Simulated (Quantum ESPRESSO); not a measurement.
# NaMgF3 (Neighborite): zone-centre phonons, part 3 of 4

Which modes does NaMgF3 (Neighborite) have at the zone centre?

Quantum ESPRESSO 7.5; DFT LDA, scalar-relativistic, plane waves, GBRV ultrasoft pseudopotentials.

So far. Step 6 (Zone-centre analysis): The rule also moves an optical mode by 1.8 cm⁻¹. Step 7 (Modes along a direction of q (1 0 0)): The field moves 3 modes; the highest of them now lies at 670 cm⁻¹, where the highest that moved away lay at 592.

The database entry behind the starting cell lists a temperature of 1273 K, so it need not match the best structure at ambient conditions.

## 8. Self-consistent run for the response, volume × 0.94

Bonds stiffen under compression, so frequencies follow the volume; the atoms are not relaxed anew.

scf.in

```
 &control
    calculation='scf',
    prefix='x',
    outdir='./tmp',
    pseudo_dir='./pseudo',
    tprnfor=.true.,
    tstress=.true.,
 /
 &system
    ibrav=0,
    nat=5,
    ntyp=3,
    ecutwfc=55.0,
    ecutrho=440.0,
    occupations='fixed',
    nbnd=22,
 /
 &electrons
    conv_thr=1.0d-12,
    mixing_beta=0.7,
    electron_maxstep=100,
 /
ATOMIC_SPECIES
 Na     22.9898  Na.upf
 Mg     24.3050  Mg.upf
 F      18.9984  F.upf
CELL_PARAMETERS angstrom
     3.754683133    0.000000000    0.000000000
     0.000000000    3.754683133    0.000000000
     0.000000000    0.000000000    3.754683133
ATOMIC_POSITIONS crystal
 Na     0.000000000   0.000000000   0.000000000
 Mg     0.500000000   0.500000000   0.500000000
 F      0.500000000   0.500000000   0.000000000
 F      0.000000000   0.500000000   0.500000000
 F      0.500000000   0.000000000   0.500000000
K_POINTS automatic
 8 8 8 0 0 0
```

Started as:

```
$ OMP_NUM_THREADS=1 mpirun -n 4 pw.x -nk 4 -in scf.in > scf.out
```

Output:

```text
[banners, grids, parts of the stress and lines that vanish by symmetry left out]
[banner, memory and clock lines left out]
Program PWSCF v.7.5

[...]
kinetic-energy cutoff     =      55.0000  Ry
     charge density cutoff     =     440.0000  Ry
     scf convergence threshold =      1.0E-12
[...]
Exchange-correlation=  SLA  PZ   NOGX NOGC
                           (   1   1   0   0   0   0   0)
[...]
48 Sym. Ops., with inversion, found
[...]
number of k points=    35
[...]
End of self-consistent calculation
[...]
highest occupied, lowest unoccupied level (ev):     2.2799    8.6122
!    total energy              =    -366.57084408 Ry
[...]
convergence has been achieved in  11 iterations
[...]
atom    1 type  1   force =     0.00000000    0.00000000    0.00000000
     atom    2 type  2   force =     0.00000000    0.00000000    0.00000000
     atom    3 type  3   force =     0.00000000    0.00000000    0.00000000
     atom    4 type  3   force =     0.00000000    0.00000000    0.00000000
     atom    5 type  3   force =     0.00000000    0.00000000    0.00000000
     Total force =     0.000000     Total SCF correction =     0.000000
[...]
total   stress  (Ry/bohr**3)                   (kbar)     P=       61.01
[...]
XML data file, charge density, pseudopotentials, collected wavefunctions
```

Run time: 10 s. Hardware: 4 MPI ranks of Intel Xeon Platinum 8375C at 2.90GHz (Ice Lake), shared host.

Read from the output:

* volume per atom: 10.59 Å³
* pressure: 6.101 GPa
* gap on the k-mesh: 6.332 eV

## 9. Zone-centre response, volume × 0.94

It starts from a fresh copy of the ground state of step 8.

ph.in

```
phonons
 &inputph
    prefix='x',
    outdir='./tmp',
    fildyn='s.dyn',
    tr2_ph=1.0d-18,
    epsil=.true.,
 /
0.000000000000 0.000000000000 0.000000000000
```

Started as:

```
$ OMP_NUM_THREADS=1 mpirun -n 4 ph.x -nk 4 -in ph.in > ph.out
```

Output:

```text
[banners, grids, parts of the stress and lines that vanish by symmetry left out]
[banner, memory and clock lines left out]
Program PHONON v.7.5

     ./tmp/x.save/

     IMPORTANT: XC functional enforced from input :
     Exchange-correlation= PZ
                           (   1   1   0   0   0   0   0)
     Any further DFT definition will be discarded
     Please, verify this is what you really want

     G-vector sticks info

     Reading collected, re-writing distributed wavefunctions in ./tmp/

     Number and degeneracy of irreps per q-point
       N         xq(1)         xq(2)         xq(3)   N irreps
       1   0.000000000   0.000000000   0.000000000       5
        3   3   3   3   3

     Calculation of q =    0.0000000   0.0000000   0.0000000

     phonons

     bravais-lattice index     =            0
     lattice parameter (alat)  =       7.0953  a.u.
     unit-cell volume          =     357.2041 (a.u.)^3
     number of atoms/cell      =            5
     number of atomic types    =            3
     kinetic-energy cut-off    =      55.0000  Ry
     charge density cut-off    =     440.0000  Ry
     convergence threshold     =      1.0E-18
     beta                      =       0.7000
     number of iterations used =            4
     Exchange-correlation= PZ
                           (   1   1   0   0   0   0   0)

     celldm(1)=    7.09532  celldm(2)=    0.00000  celldm(3)=    0.00000
     celldm(4)=    0.00000  celldm(5)=    0.00000  celldm(6)=    0.00000

     crystal axes: (cart. coord. in units of alat)
               a(1) = (  1.0000  0.0000  0.0000 )
               a(2) = (  0.0000  1.0000  0.0000 )
               a(3) = (  0.0000  0.0000  1.0000 )

     reciprocal axes: (cart. coord. in units 2 pi/alat)
               b(1) = (  1.0000  0.0000  0.0000 )
               b(2) = (  0.0000  1.0000  0.0000 )
               b(3) = (  0.0000  0.0000  1.0000 )

     Atoms inside the unit cell:

     Cartesian axes

     site n.  atom      mass           positions (alat units)
        1  Na     22.9898   tau(    1) = (    0.00000    0.00000    0.00000  )
        2  Mg     24.3050   tau(    2) = (    0.50000    0.50000    0.50000  )
        3  F      18.9984   tau(    3) = (    0.50000    0.50000    0.00000  )
        4  F      18.9984   tau(    4) = (    0.00000    0.50000    0.50000  )
        5  F      18.9984   tau(    5) = (    0.50000    0.00000    0.50000  )

     Computing dynamical matrix for
                    q = (   0.0000000   0.0000000   0.0000000 )

     49 Sym.Ops. (with q -> -q+G )

     G cutoff =  561.0961  (  55707 G-vectors)     FFT grid: ( 48, 48, 48)
     G cutoff =  280.5481  (  19597 G-vectors)  smooth grid: ( 36, 36, 36)
     number of k points=    35
                       cart. coord. in units 2pi/alat
        k(    1) = (   0.0000000   0.0000000   0.0000000), wk =   0.0039062
        k(    2) = (   0.0000000   0.0000000   0.1250000), wk =   0.0234375
        k(    3) = (   0.0000000   0.0000000   0.2500000), wk =   0.0234375
        [... further k-points left out ...]

     PseudoPot. # 1 for Na read from file:
     ./pseudo/Na.upf
     Pseudo is Ultrasoft, Zval =  9.0

     PseudoPot. # 2 for Mg read from file:
     ./pseudo/Mg.upf
     Pseudo is Ultrasoft, Zval = 10.0

     PseudoPot. # 3 for F  read from file:
     ./pseudo/F.upf
     Pseudo is Ultrasoft, Zval =  7.0

     Mode symmetry, O_h (m-3m)  point group:

     Electric field:
     Dielectric constant
     Born effective charges as d Force / d E

     Atomic displacements:
     There are    5 irreducible representations

     Representation     1      3 modes -  To be done

     Representation     2      3 modes -  To be done

     Representation     3      3 modes -  To be done

     Representation     4      3 modes -  To be done

     Representation     5      3 modes -  To be done

     Alpha used in Ewald sum =   2.8000

     Electric Fields Calculation

      iter #   1   av.it.:   6.4
      thresh= 1.000E-02 alpha_mix =  0.700 |ddv_scf|^2 =  6.945E-09

      [... iterations left out ...]
      iter #   7   av.it.:  13.3
      thresh= 1.513E-10 alpha_mix =  0.700 |ddv_scf|^2 =  6.564E-20

     End of electric fields calculation

          Dielectric constant in cartesian axis

          (       1.995080598       0.000000000       0.000000000 )
          (       0.000000000       1.995080598       0.000000000 )
          (       0.000000000       0.000000000       1.995080598 )

          Effective charges (d Force / dE) in cartesian axis without acoustic sum rule applied (asr)

           atom    1  Na    Mean Z*:        1.13174
      Ex  (        1.13174        0.00000        0.00000 )
      Ey  (        0.00000        1.13174        0.00000 )
      Ez  (        0.00000        0.00000        1.13174 )
           atom    2  Mg    Mean Z*:        1.87314
      Ex  (        1.87314        0.00000        0.00000 )
      Ey  (        0.00000        1.87314        0.00000 )
      Ez  (        0.00000        0.00000        1.87314 )
           atom    3  F     Mean Z*:       -0.99890
      Ex  (       -0.88613        0.00000        0.00000 )
      Ey  (        0.00000       -0.88613        0.00000 )
      Ez  (        0.00000        0.00000       -1.22443 )
           atom    4  F     Mean Z*:       -0.99890
      Ex  (       -1.22443        0.00000        0.00000 )
      Ey  (        0.00000       -0.88613        0.00000 )
      Ez  (        0.00000        0.00000       -0.88613 )
           atom    5  F     Mean Z*:       -0.99890
      Ex  (       -0.88613        0.00000        0.00000 )
      Ey  (        0.00000       -1.22443        0.00000 )
      Ez  (        0.00000        0.00000       -0.88613 )

          Effective charges Sum: Mean:        0.00818
              0.00818        0.00000        0.00000
              0.00000        0.00818        0.00000
              0.00000        0.00000        0.00818

          Effective charges (d Force / dE) in cartesian axis with asr applied:
           atom    1  Na    Mean Z*:        1.13010
      E*x (        1.13010        0.00000        0.00000 )
      E*y (        0.00000        1.13010        0.00000 )
      E*z (        0.00000        0.00000        1.13010 )
           atom    2  Mg    Mean Z*:        1.87150
      E*x (        1.87150        0.00000        0.00000 )
      E*y (        0.00000        1.87150        0.00000 )
      E*z (        0.00000        0.00000        1.87150 )
           atom    3  F     Mean Z*:       -1.00053
      E*x (       -0.88776        0.00000        0.00000 )
      E*y (        0.00000       -0.88776        0.00000 )
      E*z (        0.00000        0.00000       -1.22607 )
           atom    4  F     Mean Z*:       -1.00053
      E*x (       -1.22607        0.00000        0.00000 )
      E*y (        0.00000       -0.88776        0.00000 )
      E*z (        0.00000        0.00000       -0.88776 )
           atom    5  F     Mean Z*:       -1.00053
      E*x (       -0.88776        0.00000        0.00000 )
      E*y (        0.00000       -1.22607        0.00000 )
      E*z (        0.00000        0.00000       -0.88776 )

     Representation #   1 modes #   1   2   3

     Self-consistent Calculation

      iter #   1   av.it.:   6.5
      thresh= 1.000E-02 alpha_mix =  0.700 |ddv_scf|^2 =  3.726E-07

      [... iterations left out ...]
      iter #   7   av.it.:  13.8
      thresh= 2.700E-10 alpha_mix =  0.700 |ddv_scf|^2 =  2.553E-19

     End of self-consistent calculation

     Convergence has been achieved

     Representation #   2 modes #   4   5   6

     Self-consistent Calculation

      iter #   1   av.it.:   6.5
      thresh= 1.000E-02 alpha_mix =  0.700 |ddv_scf|^2 =  1.212E-06

      [... iterations left out ...]
      iter #   8   av.it.:  13.8
      thresh= 1.427E-10 alpha_mix =  0.700 |ddv_scf|^2 =  1.735E-20

     End of self-consistent calculation

     Convergence has been achieved

     Representation #   3 modes #   7   8   9

     Self-consistent Calculation

      iter #   1   av.it.:   6.4
      thresh= 1.000E-02 alpha_mix =  0.700 |ddv_scf|^2 =  7.250E-07

      [... iterations left out ...]
      iter #   8   av.it.:  13.5
      thresh= 1.507E-10 alpha_mix =  0.700 |ddv_scf|^2 =  1.035E-20

     End of self-consistent calculation

     Convergence has been achieved

     Representation #   4 modes #  10  11  12

     Self-consistent Calculation

      iter #   1   av.it.:   6.6
      thresh= 1.000E-02 alpha_mix =  0.700 |ddv_scf|^2 =  8.069E-07

      [... iterations left out ...]
      iter #   7   av.it.:  13.7
      thresh= 3.315E-10 alpha_mix =  0.700 |ddv_scf|^2 =  2.947E-19

     End of self-consistent calculation

     Convergence has been achieved

     Representation #   5 modes #  13  14  15

     Self-consistent Calculation

      iter #   1   av.it.:   6.1
      thresh= 1.000E-02 alpha_mix =  0.700 |ddv_scf|^2 =  3.075E-07

      [... iterations left out ...]
      iter #   6   av.it.:  13.7
      thresh= 4.194E-10 alpha_mix =  0.700 |ddv_scf|^2 =  1.010E-19

     End of self-consistent calculation

     Convergence has been achieved

     Number of q in the star =    1
     List of q in the star:
          1   0.000000000   0.000000000   0.000000000

          Dielectric constant in cartesian axis

          (       1.995080598       0.000000000       0.000000000 )
          (       0.000000000       1.995080598       0.000000000 )
          (       0.000000000       0.000000000       1.995080598 )

          Effective charges (d Force / dE) in cartesian axis without acoustic sum rule applied (asr)

           atom    1  Na    Mean Z*:        1.13174
      Ex  (        1.13174        0.00000        0.00000 )
      Ey  (        0.00000        1.13174        0.00000 )
      Ez  (        0.00000        0.00000        1.13174 )
           atom    2  Mg    Mean Z*:        1.87314
      Ex  (        1.87314        0.00000        0.00000 )
      Ey  (        0.00000        1.87314        0.00000 )
      Ez  (        0.00000        0.00000        1.87314 )
           atom    3  F     Mean Z*:       -0.99890
      Ex  (       -0.88613        0.00000        0.00000 )
      Ey  (        0.00000       -0.88613        0.00000 )
      Ez  (        0.00000        0.00000       -1.22443 )
           atom    4  F     Mean Z*:       -0.99890
      Ex  (       -1.22443        0.00000        0.00000 )
      Ey  (        0.00000       -0.88613        0.00000 )
      Ez  (        0.00000        0.00000       -0.88613 )
           atom    5  F     Mean Z*:       -0.99890
      Ex  (       -0.88613        0.00000        0.00000 )
      Ey  (        0.00000       -1.22443        0.00000 )
      Ez  (        0.00000        0.00000       -0.88613 )

          Effective charges Sum: Mean:        0.00818
              0.00818        0.00000        0.00000
              0.00000        0.00818        0.00000
              0.00000        0.00000        0.00818

          Effective charges (d Force / dE) in cartesian axis with asr applied:
           atom    1  Na    Mean Z*:        1.13010
      E*x (        1.13010        0.00000        0.00000 )
      E*y (        0.00000        1.13010        0.00000 )
      E*z (        0.00000        0.00000        1.13010 )
           atom    2  Mg    Mean Z*:        1.87150
      E*x (        1.87150        0.00000        0.00000 )
      E*y (        0.00000        1.87150        0.00000 )
      E*z (        0.00000        0.00000        1.87150 )
           atom    3  F     Mean Z*:       -1.00053
      E*x (       -0.88776        0.00000        0.00000 )
      E*y (        0.00000       -0.88776        0.00000 )
      E*z (        0.00000        0.00000       -1.22607 )
           atom    4  F     Mean Z*:       -1.00053
      E*x (       -1.22607        0.00000        0.00000 )
      E*y (        0.00000       -0.88776        0.00000 )
      E*z (        0.00000        0.00000       -0.88776 )
           atom    5  F     Mean Z*:       -1.00053
      E*x (       -0.88776        0.00000        0.00000 )
      E*y (        0.00000       -1.22607        0.00000 )
      E*z (        0.00000        0.00000       -0.88776 )

     Diagonalizing the dynamical matrix

     q = (    0.000000000   0.000000000   0.000000000 )

 **************************************************************************
     freq (    1) =      -0.396715 [THz] =     -13.232976 [cm-1]
     freq (    2) =      -0.396715 [THz] =     -13.232976 [cm-1]
     freq (    3) =      -0.396715 [THz] =     -13.232976 [cm-1]
     freq (    4) =       1.114759 [THz] =      37.184345 [cm-1]
     freq (    5) =       1.114759 [THz] =      37.184345 [cm-1]
     freq (    6) =       1.114759 [THz] =      37.184345 [cm-1]
     freq (    7) =       3.748001 [THz] =     125.019842 [cm-1]
     freq (    8) =       3.748001 [THz] =     125.019842 [cm-1]
     freq (    9) =       3.748001 [THz] =     125.019842 [cm-1]
     freq (   10) =       8.636670 [THz] =     288.088294 [cm-1]
     freq (   11) =       8.636670 [THz] =     288.088294 [cm-1]
     freq (   12) =       8.636670 [THz] =     288.088294 [cm-1]
     freq (   13) =      20.064329 [THz] =     669.273984 [cm-1]
     freq (   14) =      20.064329 [THz] =     669.273984 [cm-1]
     freq (   15) =      20.064329 [THz] =     669.273984 [cm-1]
 **************************************************************************

     Mode symmetry, O_h (m-3m)  point group:

     freq (   1-   3) =        -13.2  [cm-1]   --> T_1u G_15  G_4- I
     freq (   4-   6) =         37.2  [cm-1]   --> T_1u G_15  G_4- I
     freq (   7-   9) =        125.0  [cm-1]   --> T_2u G_25  G_5-
     freq (  10-  12) =        288.1  [cm-1]   --> T_1u G_15  G_4- I
     freq (  13-  15) =        669.3  [cm-1]   --> T_1u G_15  G_4- I
```

Elapsed: 5.3 min, on 4 MPI ranks.

Read from the output:

```
miss of the charge sum rule                                       : 0.008190 e
largest acoustic frequency at the zone centre before the sum rule : -13.23 cm⁻¹
highest optical zone-centre mode (no LO-TO term)                  : 669.3 cm⁻¹
lowest optical zone-centre mode                                   : 37.18 cm⁻¹
mean high-frequency dielectric constant                           : 1.995
largest Born charge in size (third of the trace)                  : 1.873 e
```

Born charge (rows field, columns displacement), before the sum rule (e), principal values of the symmetric part by kind of site:

```
atom  atoms with these values    low  middle   high   mean
 Na1                        1   1.13    1.13   1.13   1.13
 Mg2                        1   1.87    1.87   1.87   1.87
  F3                        3  -1.22   -0.89  -0.89  -1.00
```

In full for F3:

```
-0.89  0.00  0.00
 0.00 -0.89  0.00
 0.00  0.00 -1.22
```

High-frequency dielectric tensor:

```
2.00 0.00 0.00
0.00 2.00 0.00
0.00 0.00 2.00
```

The highest optical mode without the LO-TO term lies at 669.3 cm⁻¹, and the lowest at 37.2 cm⁻¹.

## 10. Self-consistent run for the response, volume × 0.97

scf.in: that of step 8 with these lines changed.

```diff
@@ -27,5 +27,5 @@
 CELL_PARAMETERS angstrom
-     3.754683133    0.000000000    0.000000000
-     0.000000000    3.754683133    0.000000000
-     0.000000000    0.000000000    3.754683133
+     3.794209018    0.000000000    0.000000000
+     0.000000000    3.794209018    0.000000000
+     0.000000000    0.000000000    3.794209018
 ATOMIC_POSITIONS crystal
```

Started as:

```
$ OMP_NUM_THREADS=1 mpirun -n 4 pw.x -nk 4 -in scf.in > scf.out
```

Output:

```text
[banners, grids, parts of the stress and lines that vanish by symmetry left out]
[banner, memory and clock lines left out]
Program PWSCF v.7.5

[...]
kinetic-energy cutoff     =      55.0000  Ry
     charge density cutoff     =     440.0000  Ry
     scf convergence threshold =      1.0E-12
[...]
Exchange-correlation=  SLA  PZ   NOGX NOGC
                           (   1   1   0   0   0   0   0)
[...]
48 Sym. Ops., with inversion, found
[...]
number of k points=    35
[...]
End of self-consistent calculation
[...]
highest occupied, lowest unoccupied level (ev):     1.9775    8.1530
!    total energy              =    -366.57430744 Ry
[...]
convergence has been achieved in  11 iterations
[...]
atom    1 type  1   force =     0.00000000    0.00000000    0.00000000
     atom    2 type  2   force =     0.00000000    0.00000000    0.00000000
     atom    3 type  3   force =     0.00000000    0.00000000    0.00000000
     atom    4 type  3   force =     0.00000000    0.00000000    0.00000000
     atom    5 type  3   force =     0.00000000    0.00000000    0.00000000
     Total force =     0.000000     Total SCF correction =     0.000000
[...]
total   stress  (Ry/bohr**3)                   (kbar)     P=       28.15
[...]
XML data file, charge density, pseudopotentials, collected wavefunctions
```

It took 10 s on 4 MPI ranks.

This step gave:

* volume per atom: 10.92 Å³
* pressure: 2.815 GPa
* gap on the k-mesh: 6.176 eV

(Part 3 of 4 ends here.)

[Host names and launcher messages were left out of these logs when they were recorded.]

[Logs are printed without paths, hosts, clocks, repeated set-up lines and the standing remarks that a program may print on its own settings, such as how far it seeks lower states.]

[Hosts, paths, dates, database ids (printed as entryN), source tags and the programs' standing remarks are cut or masked in the printed files.]
